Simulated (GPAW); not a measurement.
# Work function of 1T-CrTe2 monolayer at several levels, part 2 of 2

How far do functional and basis move the work function of 1T-CrTe2 monolayer?

GPAW 26.7.0; GPAW, PAW setups; layer in a repeated cell with vacuum, relaxation of atoms and in-plane cell (the session's first sound run).

So far, upper work function (eV): step 3 (plane waves, PBE) 5.13; step 4 (OptPBE vdW: xc = "optPBE-vdW", GPAW, PAW setups, GPAW) 5.35; step 5 (self-consistent run: xc = "RPBE") 5.05; step 6 (self-consistent run: xc = "vdW-DF2", GPAW, PAW setups, GPAW) 5.48.

**7. Self-consistent run: xc = "revPBE"**

The same geometry under revPBE, to see how far the functional moves the levels against the vacuum.

Input file run.py:

```python
import json
import numpy as np
from ase import Atoms
from gpaw import GPAW, PW

slab = Atoms(
    ['Te', 'Cr', 'Te'],
    positions=[
        [1.83982, 1.06222, 8.00000],
        [-0.00000, 0.00000, 9.66854],
        [-0.00000, 2.12444, 11.33708]],
    cell=[[3.67964, 0.0, 0.0], [-1.83982, 3.18666, 0.0], [0.0, 0.0, 19.3371]],
    pbc=[True, True, False],
    magmoms=[0.0, 3.0, 0.0])

slab.calc = GPAW(mode=PW(400), xc='revPBE', kpts={'size': (9, 9, 1), 'gamma': True},
                 occupations={'name': 'fermi-dirac', 'width': 0.05}, nbands='160%',
                 convergence={'density': 1e-05}, maxiter=200,
                 poissonsolver={'dipolelayer': 'xy'},
                 symmetry={'tolerance': 1e-3}, txt='slab.txt')
result = {}
energy = slab.get_potential_energy()
fermi = slab.calc.get_fermi_level()
v = slab.calc.get_electrostatic_potential().mean((0, 1)) - fermi
n = slab.calc.get_pseudo_density().mean((0, 1))
L = slab.cell[2, 2]
z = np.arange(len(v)) * L / len(v)
low, high = slab.positions[:, 2].min(), slab.positions[:, 2].max()
below, above = np.interp([low - 5.8, high + 5.8], z, v)
slopes = [np.interp(x, z, np.gradient(v, z)) for x in (low - 5.8, high + 5.8)]
eps = np.array([[slab.calc.get_eigenvalues(k, s) for k in range(len(slab.calc.get_ibz_k_points()))]
                for s in range(slab.calc.get_number_of_spins())]) - fermi
top, bottom = eps[eps < 0].max(), eps[eps > 0].min()
dipole = slab.get_dipole_moment()[2]
print(f'energy {energy:.4f} eV, Fermi level {fermi:.4f} eV, dipole {dipole:.5f} e A')
print(f'potential 5.8 A off the faces, from the Fermi level: lower {below:.4f} eV, upper {above:.4f} eV')
print(f'slope of the potential there: lower {slopes[0]:.5f}, upper {slopes[1]:.5f} eV/A')
print(f'nearest levels on the mesh: {top:.4f} and {bottom:.4f} eV')
print('magnetic moment', round(slab.get_magnetic_moment(), 3))
result.update(energy=energy, fermi=fermi, dipole=dipole, below=below, above=above, slopes=slopes, edges=[top, bottom],
              z=z.tolist(), v=v.tolist(), n=n.tolist(), positions=slab.positions.tolist(),
              forces=slab.get_forces(apply_constraint=False).tolist(), moments=slab.get_magnetic_moments().tolist())
json.dump(result, open('result.json', 'w'))
```

Command:

```bash
> OMP_NUM_THREADS=1 OPENBLAS_NUM_THREADS=1 python run.py
```

The job ended after 20 s (1 thread of AMD EPYC 9B45 (Zen 5), shared host; peak memory 0.23 GiB).

Numbers from this step:

```yaml
levels_nearest_the_fermi_level_on_the_mesh: -0.01119, 0.04989 eV from the Fermi level
upper_work_function: 5.049 eV
lower_work_function: 5.046 eV
site_moments: -0.1323, 2.647, -0.1323 μB
sum_of_the_site_moments: 2.382 μB
```

The upper face's work function is 5.049 eV, against 5.134 eV in the first plane-wave PBE run at this geometry.

**8. Self-consistent run: xc = "LDA"**

The same geometry under LDA, to see how far the functional moves the levels against the vacuum.

run.py: that of step 7 with these lines changed.

```diff
@@ -15,3 +15,3 @@
 
-slab.calc = GPAW(mode=PW(400), xc='revPBE', kpts={'size': (9, 9, 1), 'gamma': True},
+slab.calc = GPAW(mode=PW(400), xc='LDA', kpts={'size': (9, 9, 1), 'gamma': True},
                  occupations={'name': 'fermi-dirac', 'width': 0.05}, nbands='160%',
```

Run time: 25 s. Hardware: 1 thread; peak memory 0.22 GiB.

This step gave:

| Item | Value |
| --- | --- |
| dipole along the normal | -6.65e-4 e·Å |
| levels nearest the Fermi level on the mesh | -0.03995, 0.01189 eV from the Fermi level |
| upper work function | 5.315 eV |
| lower work function | 5.311 eV |
| site moments | -0.1228, 2.486, -0.1228 μB |
| sum of the site moments | 2.241 μB |

The electrostatic potential energy of an electron (without an applied field's), less the Fermi level, planar mean by z:

| z (Å) | electrostatic potential energy of an electron (without an applied field's), less the Fermi level, planar mean (eV) |
| --- | --- |
| 0.0 | 5.31 |
| 0.5 | 5.31 |
| 1.0 | 5.31 |
| 1.5 | 5.31 |
| 2.0 | 5.31 |
| 2.5 | 5.31 |
| 3.0 | 5.31 |
| 3.5 | 5.31 |
| 4.0 | 5.31 |
| 4.5 | 5.31 |
| 5.0 | 5.30 |
| 5.5 | 5.26 |
| 6.0 | 5.08 |
| 6.5 | 4.37 |
| 7.0 | 1.61 |
| 7.5 | -7.53 |
| 8.0 | -18.2 |
| 8.5 | -8.60 |
| 9.0 | -3.24 |
| 9.5 | -8.48 |
| 10.0 | -6.47 |
| 10.5 | -3.49 |
| 11.0 | -12.8 |
| 11.5 | -16.6 |
| 12.0 | -3.53 |
| 12.5 | 2.93 |
| 13.0 | 4.73 |
| 13.5 | 5.17 |
| 14.0 | 5.28 |
| 14.5 | 5.31 |
| 15.0 | 5.31 |
| 15.5 | 5.31 |
| 16.0 | 5.31 |
| 16.5 | 5.31 |
| 17.0 | 5.31 |
| 17.5 | 5.31 |
| 18.0 | 5.31 |
| 18.5 | 5.31 |
| 19.0 | 5.31 |

The upper face's work function is 5.315 eV, against 5.134 eV in the first plane-wave PBE run at this geometry.

**9. Real-space grid: mode = "fd"**

A real-space grid is a second complete basis, so it checks the plane-wave result.

run.py: that of step 8 with these lines changed.

```diff
@@ -3,3 +3,3 @@
 from ase import Atoms
-from gpaw import GPAW, PW
+from gpaw import GPAW
 
@@ -15,3 +15,3 @@
 
-slab.calc = GPAW(mode=PW(400), xc='LDA', kpts={'size': (9, 9, 1), 'gamma': True},
+slab.calc = GPAW(mode='fd', h=0.18, xc='PBE', kpts={'size': (9, 9, 1), 'gamma': True},
                  occupations={'name': 'fermi-dirac', 'width': 0.05}, nbands='160%',
```

It took 97 s on 1 thread; peak memory 0.43 GiB.

This step gave:

```yaml
dipole_along_the_normal: -2.13e-4 e·Å
levels_nearest_the_fermi_level_on_the_mesh: -0.003728, 0.05354 eV from the Fermi level
upper_work_function: 5.139 eV
lower_work_function: 5.135 eV
site_moments: -0.1261, 2.618, -0.1261 μB
sum_of_the_site_moments: 2.366 μB
```

Table of electrostatic potential energy of an electron (without an applied field's), less the Fermi level, planar mean by z:

z (Å), electrostatic potential energy of an electron (without an applied field's), less the Fermi level, planar mean (eV) and a bar from the least value:
```
        0        5.1 ##############################
        1        5.1 ##############################
        2        5.1 ##############################
        3        5.1 ##############################
        4        5.1 ##############################
        5        5.1 ##############################
        6        4.9 ##############################
        7        1.4 #########################
        8      -18.5 
        9       -3.5 ###################
       10       -6.7 ###############
       11      -13.1 #######
       12       -3.7 ###################
       13        4.5 #############################
       14        5.1 ##############################
       15        5.1 ##############################
       16        5.1 ##############################
       17        5.1 ##############################
       18        5.1 ##############################
       19        5.1 ##############################
```

The upper face's work function is 5.139 eV, against 5.134 eV in the first plane-wave PBE run at this geometry.

**10. Atomic orbitals: mode = "lcao"**

Atom-centred orbitals end a few angstrom from the surface, which tests how much the density's tail matters.

run.py: that of step 9 with these lines changed.

```diff
@@ -15,4 +15,4 @@
 
-slab.calc = GPAW(mode='fd', h=0.18, xc='PBE', kpts={'size': (9, 9, 1), 'gamma': True},
-                 occupations={'name': 'fermi-dirac', 'width': 0.05}, nbands='160%',
+slab.calc = GPAW(mode='lcao', basis='dzp', h=0.18, xc='PBE', kpts={'size': (9, 9, 1), 'gamma': True},
+                 occupations={'name': 'fermi-dirac', 'width': 0.05}, nbands='120%',
                  convergence={'density': 1e-05}, maxiter=200,
```

The job ended after 44 s (1 thread; peak memory 0.26 GiB).

Numbers from this step:

| Quantity | Value |
| --- | --- |
| dipole along the normal | -2.14e-4 e·Å |
| levels nearest the Fermi level on the mesh | -0.01928, 0.006139 eV from the Fermi level |
| upper work function | 5.184 eV |
| lower work function | 5.181 eV |
| site moments | -0.1365, 2.618, -0.1365 μB |
| sum of the site moments | 2.345 μB |

The upper face's work function is 5.184 eV, against 5.134 eV in the first plane-wave PBE run at this geometry.

**11. Cost and result by level**

Times are for 1 thread of AMD EPYC 9B45 (Zen 5), shared host. The series side by side:

| no. | run | upper work function (eV) | time | memory (GiB) |
| --- | --- | --- | --- | --- |
| 1 | pw | 5.134 | 20 s | 0.23 |
| 2 | optPBE vdW | 5.351 | 28 s | 0.39 |
| 3 | RPBE | 5.050 | 20 s | 0.23 |
| 4 | vdW DF2 | 5.481 | 29 s | 0.39 |
| 5 | revPBE | 5.049 | 20 s | 0.23 |
| 6 | LDA | 5.315 | 25 s | 0.22 |
| 7 | fd | 5.139 | 97 s | 0.43 |
| 8 | lcao | 5.184 | 44 s | 0.26 |

**12. Side by side**

Results and costs are gathered.

This step: comparison of work functions, dipole and cost (GPAW 26.7.0).

Ladder, by row:

| step | code | work function, upper (eV) | work function, lower (eV) | dipole (e Å) | wall time (s) | peak memory (GiB) | threads |
| --- | --- | --- | --- | --- | --- | --- | --- |
| pw | GPAW | 5.134 | 5.131 | -6.56e-4 | 19.88 | 0.23 | 1 |
| optPBE-vdW | GPAW | 5.351 | 5.347 | -6.54e-4 | 27.73 | 0.39 | 1 |
| RPBE | GPAW | 5.05 | 5.047 | -6.53e-4 | 19.54 | 0.23 | 1 |
| vdW-DF2 | GPAW | 5.481 | 5.478 | -6.54e-4 | 28.65 | 0.39 | 1 |
| revPBE | GPAW | 5.049 | 5.046 | -6.54e-4 | 19.85 | 0.23 | 1 |
| LDA | GPAW | 5.315 | 5.311 | -6.65e-4 | 24.83 | 0.22 | 1 |
| fd | GPAW | 5.139 | 5.135 | -2.13e-4 | 97.07 | 0.43 | 1 |
| lcao | GPAW | 5.184 | 5.181 | -2.14e-4 | 44.36 | 0.26 | 1 |

**13. Outcome**

```yaml
work_function_both_faces: 5.13 eV
dipole_along_the_normal: -6.6e-4 e Å, near the numerical noise
```

What this shows: With plane waves and PBE the work function is 5.13 eV on the upper face and 5.13 eV on the lower. Over the sound runs of the table the upper face's work function spans 5.049 (revPBE) to 5.481 eV (vdW-DF2). The small printed dipole stands for a step of 10 meV from the lower to the upper face, and the probes find 3.4 meV; values this small are near the numerical noise of both. One magnetic start was tried; another order may lie lower. The layer's cell and atoms come from the relaxation; spin-orbit coupling and temperature are left out.

[Logs are printed without paths, hosts, clocks, repeated set-up lines and the standing remarks that a program may print on its own settings, such as how far it seeks lower states.]

[Hosts, paths, dates, database ids (printed as entryN), source tags and the programs' standing remarks are cut or masked in the printed files.]
